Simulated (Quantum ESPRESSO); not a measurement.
**Magnetic state of CrO2 from several starts**

Does CrO2 prefer parallel or opposed moments?

Calculated with Quantum ESPRESSO 7.5; PBE with U = 3.5 eV on Cr d (ortho-atomic projectors); plane waves with GBRV 1.5 PBE potentials, no spin-orbit coupling.

### Step 1. The structure

The structure is tetragonal, space group P4_2/mnm (No. 136). Conventional cell: a = 4.421 Å, b = 4.421 Å, c = 2.917 Å, α = 90.00°, β = 90.00°, γ = 90.00°. Cr has 6 O at 1.88 to 1.92 Å nearest. O has 3 Cr at 1.88 to 1.92 Å nearest. Farther neighbours and most contacts between anions are not listed.

The cell comes from the Crystallography Open Database.

### Step 2. Run 1, typed as ferro ++

The signs are those of the starting moments on the seeded atoms, the atoms that are given a moment.

Input file pw.in:

```
&CONTROL
  calculation = 'scf'
  prefix = 'pwscf'
  outdir = './tmp'
  pseudo_dir = './pseudo'
  disk_io = 'nowf'
/
&SYSTEM
  ibrav = 0
  celldm(1) = 8
  nat = 6
  ntyp = 2
  ecutwfc = 40
  ecutrho = 280
  nbnd = 39
  occupations = 'smearing'
  smearing = 'fd'
  degauss = 0.00734986
  nspin = 2
  starting_magnetization(1) = 0.2143
  starting_magnetization(2) = 0
/
&ELECTRONS
  conv_thr = 1.2d-08
  electron_maxstep = 150
  mixing_beta = 0.3
/
ATOMIC_SPECIES
Cr     51.9961 cr_pbe_v1.5.uspp.F.UPF
O      15.9990 o_pbe_v1.2.uspp.F.UPF
CELL_PARAMETERS alat
   1.0443098996213    0.0000000000000    0.0000000000000
   0.0000000000000    1.0443098996213    0.0000000000000
   0.0000000000000    0.0000000000000    0.6890413881917
ATOMIC_POSITIONS crystal
Cr      0.0000000000    0.0000000000    0.0000000000
Cr      0.5000000000    0.5000000000    0.5000000000
O       0.3010000000    0.3010000000    0.0000000000
O       0.1990000000    0.8010000000    0.5000000000
O       0.6990000000    0.6990000000    0.0000000000
O       0.8010000000    0.1990000000    0.5000000000
K_POINTS automatic
8 8 10 0 0 0
HUBBARD {ortho-atomic}
U Cr-3d 3.5000
```

Run with:

```sh
OMP_NUM_THREADS=1 mpirun -n 8 pw.x -nk 8 -in pw.in > pw.out
```

The log of the run:

```text
Program PWSCF v.7.5 starts

     Message from routine setup:
     using ibrav=0 with symmetry is DISCOURAGED, use correct ibrav instead

     K-points division:     npool     =       8
     Subspace diagonalization in iterative solution of the eigenvalue problem:

     G-vector sticks info
     --------------------
     sticks:   dense  smooth     PW     G-vecs:    dense   smooth      PW
     Sum        1565     885    285                30497    13155    2353

     Using Slab Decomposition

     bravais-lattice index     =            0
     lattice parameter (alat)  =       8.0000  a.u.
     unit-cell volume          =     384.7460 (a.u.)^3
     number of atoms/cell      =            6
     number of atomic types    =            2
     number of electrons       =        52.00
     number of Kohn-Sham states=           39
     kinetic-energy cutoff     =      40.0000  Ry
     charge density cutoff     =     280.0000  Ry
     scf convergence threshold =      1.2E-08
     mixing beta               =       0.3000
     number of iterations used =            8  plain     mixing
     Exchange-correlation= SLA  PW   PBE  PBE
                           (   1   4   3   4   0   0   0)
     Hubbard projectors: ortho-atomic
     Hubbard parameters of DFT+U (Dudarev formulation) in eV:
     U(Cr-3d) =  3.5000

     Internal variables: lda_plus_u =T, lda_plus_u_kind = 0

     Internal variables: orbital_resolved =F, hub_pot_fix =F, apply_U = F

     celldm(1)=   8.000000  celldm(2)=   0.000000  celldm(3)=   0.000000
     celldm(4)=   0.000000  celldm(5)=   0.000000  celldm(6)=   0.000000

     crystal axes: (cart. coord. in units of alat)
               a(1) = (   1.044310   0.000000   0.000000 )
               a(2) = (   0.000000   1.044310   0.000000 )
               a(3) = (   0.000000   0.000000   0.689041 )

     reciprocal axes: (cart. coord. in units 2 pi/alat)
               b(1) = (  0.957570  0.000000  0.000000 )
               b(2) = (  0.000000  0.957570  0.000000 )
               b(3) = (  0.000000  0.000000  1.451292 )

     PseudoPot. # 1 for Cr read from file:
     cr_pbe_v1.5.uspp.F.UPF
     Pseudo is Ultrasoft + core correction, Zval = 14.0
     Generated by new atomic code, or converted to UPF format
     Using radial grid of  857 points,  6 beta functions with:
                l(1) =   0
                l(2) =   0
                l(3) =   1
                l(4) =   1
                l(5) =   2
                l(6) =   2
     Q(r) pseudized with  8 coefficients,  rinner =    0.950   0.950   0.950
                                                       0.950   0.950

     PseudoPot. # 2 for O  read from file:
     o_pbe_v1.2.uspp.F.UPF
     Pseudo is Ultrasoft + core correction, Zval =  6.0
     Generated by new atomic code, or converted to UPF format
     Using radial grid of  737 points,  5 beta functions with:
                l(1) =   0
                l(2) =   0
                l(3) =   1
                l(4) =   1
                l(5) =   2
     Q(r) pseudized with  8 coefficients,  rinner =    0.900   0.900   0.900
                                                       0.900   0.900

     atomic species   valence    mass     pseudopotential
     Cr               14.00    51.99610     Cr( 1.00)
     O                 6.00    15.99900     O ( 1.00)

     Starting magnetic structure
     atomic species   magnetization
     Cr              0.214
     O               0.000

     16 Sym. Ops., with inversion, found ( 8 have fractional translation)

   Cartesian axes

     site n.     atom                  positions (alat units)
         1        Cr     tau(   1) = (   0.0000000   0.0000000   0.0000000  )
         2        Cr     tau(   2) = (   0.5221549   0.5221549   0.3445207  )
         3        O      tau(   3) = (   0.3143373   0.3143373   0.0000000  )
         4        O      tau(   4) = (   0.2078177   0.8364922   0.3445207  )
         5        O      tau(   5) = (   0.7299726   0.7299726   0.0000000  )
         6        O      tau(   6) = (   0.8364922   0.2078177   0.3445207  )

     number of k points=    90  Fermi-Dirac smearing, width (Ry)=  0.0073
                       cart. coord. in units 2pi/alat
        k(    1) = (   0.0000000   0.0000000   0.0000000), wk =   0.0015625
        k(    2) = (   0.0000000   0.0000000   0.1451292), wk =   0.0031250
        k(    3) = (   0.0000000   0.0000000   0.2902583), wk =   0.0031250
        k(    4) = (   0.0000000   0.0000000   0.4353875), wk =   0.0031250
        k(    5) = (   0.0000000   0.0000000   0.5805167), wk =   0.0031250
        [... 85 further k-points ...]

     Dense  grid:    30497 G-vectors     FFT dimensions: (  48,  48,  30)

     Smooth grid:    13155 G-vectors     FFT dimensions: (  36,  36,  24)

     Check: negative core charge=   -0.000008
     Generating pointlists ...
     new r_m :   0.1834 (alat units)  1.4670 (a.u.) for type    1
     new r_m :   0.1834 (alat units)  1.4670 (a.u.) for type    2

     Initial potential from superposition of free atoms

     starting charge      50.0000, renormalised to      52.0000

     negative rho (up, down):  2.247E-03 1.448E-03

     STARTING HUBBARD OCCUPATIONS:

     =================== HUBBARD OCCUPATIONS ===================
     ------------------------ ATOM    1 ------------------------
     Tr[ns(  1)] (up, down, total) =   3.40000  0.00000  3.40000
     Atomic magnetic moment for atom   1 =   3.40000
     [... lines left out ...]
     ------------------------ ATOM    2 ------------------------
     Tr[ns(  2)] (up, down, total) =   3.40000  0.00000  3.40000
     Atomic magnetic moment for atom   2 =   3.40000
     [... lines left out ...]
     Number of occupied Hubbard levels =    6.8000

     Atomic wfc used for Hubbard projectors are orthogonalized

     Starting wfcs are   36 randomized atomic wfcs +    3 random wfcs

     Self-consistent Calculation

     iteration #  1     ecut=    40.00 Ry     beta= 0.30
     Davidson diagonalization with overlap
     ethr =  1.00E-02,  avg # of iterations =  6.2

     =================== HUBBARD OCCUPATIONS ===================
     ------------------------ ATOM    1 ------------------------
     Tr[ns(  1)] (up, down, total) =   2.52892  0.38211  2.91103
     Atomic magnetic moment for atom   1 =   2.14682
     [... lines left out ...]
     ------------------------ ATOM    2 ------------------------
     Tr[ns(  2)] (up, down, total) =   2.52892  0.38211  2.91103
     Atomic magnetic moment for atom   2 =   2.14682
     [... lines left out ...]
     Number of occupied Hubbard levels =    5.8221

     negative rho (up, down):  1.997E-03 2.344E-03

     total energy              =    -479.21350069 Ry
     estimated scf accuracy    <       3.54064156 Ry

     total magnetization       =     4.00 Bohr mag/cell
     absolute magnetization    =     4.59 Bohr mag/cell

     iteration #  2     ecut=    40.00 Ry     beta= 0.30
     Davidson diagonalization with overlap
     ethr =  6.81E-03,  avg # of iterations =  1.6

     negative rho (up, down):  1.408E-03 2.659E-03

     total energy              =    -479.87901234 Ry
     estimated scf accuracy    <       0.77651670 Ry

     total magnetization       =     4.15 Bohr mag/cell
     absolute magnetization    =     6.03 Bohr mag/cell

     iteration #  3     ecut=    40.00 Ry     beta= 0.30
     Davidson diagonalization with overlap
     ethr =  1.49E-03,  avg # of iterations =  1.1

     negative rho (up, down):  5.580E-04 4.236E-03

     total energy              =    -479.99976452 Ry
     estimated scf accuracy    <       0.12654969 Ry

     total magnetization       =     4.00 Bohr mag/cell
     absolute magnetization    =     5.45 Bohr mag/cell

     [... further iterations left out ...]

     iteration # 10     ecut=    40.00 Ry     beta= 0.30
     Davidson diagonalization with overlap
     ethr =  5.09E-09,  avg # of iterations =  2.0

     negative rho (up, down):  0.000E+00 6.865E-03

     total energy              =    -480.04826422 Ry
     estimated scf accuracy    <       0.00000338 Ry

     total magnetization       =     4.00 Bohr mag/cell
     absolute magnetization    =     5.97 Bohr mag/cell

     iteration # 11     ecut=    40.00 Ry     beta= 0.30
     Davidson diagonalization with overlap
     ethr =  5.09E-09,  avg # of iterations =  1.1

     negative rho (up, down):  0.000E+00 6.869E-03

     total energy              =    -480.04826500 Ry
     estimated scf accuracy    <       0.00000073 Ry

     total magnetization       =     4.00 Bohr mag/cell
     absolute magnetization    =     5.98 Bohr mag/cell

     iteration # 12     ecut=    40.00 Ry     beta= 0.30
     Davidson diagonalization with overlap
     ethr =  1.40E-09,  avg # of iterations =  1.5

     negative rho (up, down):  0.000E+00 6.873E-03

     total energy              =    -480.04826537 Ry
     estimated scf accuracy    <       0.00000010 Ry

     total magnetization       =     4.00 Bohr mag/cell
     absolute magnetization    =     5.98 Bohr mag/cell

     iteration # 13     ecut=    40.00 Ry     beta= 0.30
     Davidson diagonalization with overlap
     ethr =  1.93E-10,  avg # of iterations =  1.6

     negative rho (up, down):  0.000E+00 6.873E-03

     Magnetic moment per site  (integrated on atomic sphere of radius R)
     atom   1 (R=0.183)  charge= 10.5316  magn=  2.0021
     atom   2 (R=0.183)  charge= 10.5316  magn=  2.0021
     atom   3 (R=0.183)  charge=  5.2375  magn= -0.2199
     atom   4 (R=0.183)  charge=  5.2375  magn= -0.2199
     atom   5 (R=0.183)  charge=  5.2375  magn= -0.2199
     atom   6 (R=0.183)  charge=  5.2375  magn= -0.2199

     End of self-consistent calculation

     =================== HUBBARD OCCUPATIONS ===================
     ------------------------ ATOM    1 ------------------------
     Tr[ns(  1)] (up, down, total) =   3.27689  0.76257  4.03946
     Atomic magnetic moment for atom   1 =   2.51431
     [... lines left out ...]
     ------------------------ ATOM    2 ------------------------
     Tr[ns(  2)] (up, down, total) =   3.27689  0.76257  4.03946
     Atomic magnetic moment for atom   2 =   2.51431
     [... lines left out ...]
     Number of occupied Hubbard levels =    8.0789

     Number of k-points >= 100: set verbosity='high' to print the bands.

     the Fermi energy is    10.3833 ev

!    total energy              =    -480.04826569 Ry
     estimated scf accuracy    <          8.9E-09 Ry
     smearing contrib. (-TS)   =      -0.00263290 Ry
     internal energy E=F+TS    =    -480.04563279 Ry

     The total energy is F=E-TS. E is the sum of the following terms:
     one-electron contribution =    -202.53394624 Ry
     hartree contribution      =     127.86608251 Ry
     xc contribution           =     -74.10832268 Ry
     ewald contribution        =    -331.63635336 Ry
     Hubbard energy            =       0.36690698 Ry

     total magnetization       =     4.00 Bohr mag/cell
     absolute magnetization    =     5.98 Bohr mag/cell

     convergence has been achieved in  13 iterations

=------------------------------------------------------------------------------=
   JOB DONE.
=------------------------------------------------------------------------------=
```

Elapsed: 60 s, on 8 MPI ranks of Arm Neoverse N1, shared host; peak memory 0.85 GiB.

Spin moment in the atom's sphere by atom:

```
atom  spin moment in the atom's sphere (μB)
 Cr1                                   2.00
 Cr2                                   2.00
  O3                                  -0.22
  O4                                  -0.22
  O5                                  -0.22
  O6                                  -0.22
```

Numbers from this step:

| Property | Result |
| --- | --- |
| smearing term TS | 0.03582 eV |
| magnetization | 4 μB |
| absolute magnetization | 5.979 μB |
| final state | ferromagnetic |

Spin density in the ab plane at fractional z = 0.000, with atoms of Cr and O within 0.2 Å of it.

Ten even steps from '0' (-0.5 e/Å³) to '9' (2.9 e/Å³), each cell a mean:
```
97311111111124
43211111111112
22111111101111
11111111000111
11111111100011
11111111110111
11111111111111
11111111111111
11100111111111
11100011111111
11110011111111
21111111111123
62111111111237
96211111111249
```
Columns run along a (4.4 Å), rows up along b (4.4 Å). Atoms in or near the plane, at fractional coordinates: Cr at (0.00, 0.00), O at (0.30, 0.30), O at (0.70, 0.70).

Valence density in the ab plane at fractional z = 0.000, with atoms of Cr and O within 0.2 Å of it. It is the smooth field of the valence electrons, not physical close to the nuclei.

Values in e/Å³, 14 rows by 14 columns, each cell a mean:
```
13  9  2  0  0  0  0  0  0  0  0  1  4 11
 5  3  1  0  0  0  0  0  0  1  1  1  1  4
 1  0  0  0  0  0  0  0  1  3  3  2  1  1
 0  0  0  0  0  0  0  1  3  6  7  3  1  0
 0  0  0  0  0  0  0  1  3  6  6  3  1  0
 0  0  0  0  0  0  0  0  1  3  3  1  0  0
 0  0  0  0  0  0  0  0  0  1  1  0  0  0
 0  0  0  1  2  1  1  0  0  0  0  0  0  0
 0  0  1  4  5  4  1  0  0  0  0  0  0  0
 0  0  2  5  7  5  2  0  0  0  0  0  0  0
 0  1  1  4  5  4  1  0  0  0  0  0  0  0
 2  1  1  1  2  1  0  0  0  0  0  0  1  2
10  5  1  1  0  0  0  0  0  0  0  0  3  9
 7 10  2  0  0  0  0  0  0  0  0  1  5 13
```
Columns run along a (4.4 Å), rows up along b (4.4 Å). Atoms in or near the plane, at fractional coordinates: Cr at (0.00, 0.00), O at (0.30, 0.30), O at (0.70, 0.70).

(Part 1 of 3 ends here.)

[Logs and program files are shortened in this print: banners, set-up blocks, solver, clock and traceback lines can be left out without a mark of their own.]

[Logs are printed without paths, hosts, clocks, repeated set-up lines and the standing remarks that a program may print on its own settings, such as how far it seeks lower states.]

[Hosts, paths, dates, database ids (printed as entryN), source tags and the programs' standing remarks are cut or masked in the printed files.]

[Where a cell is said to come from a database of computed structures, the database is the Materials Project.]
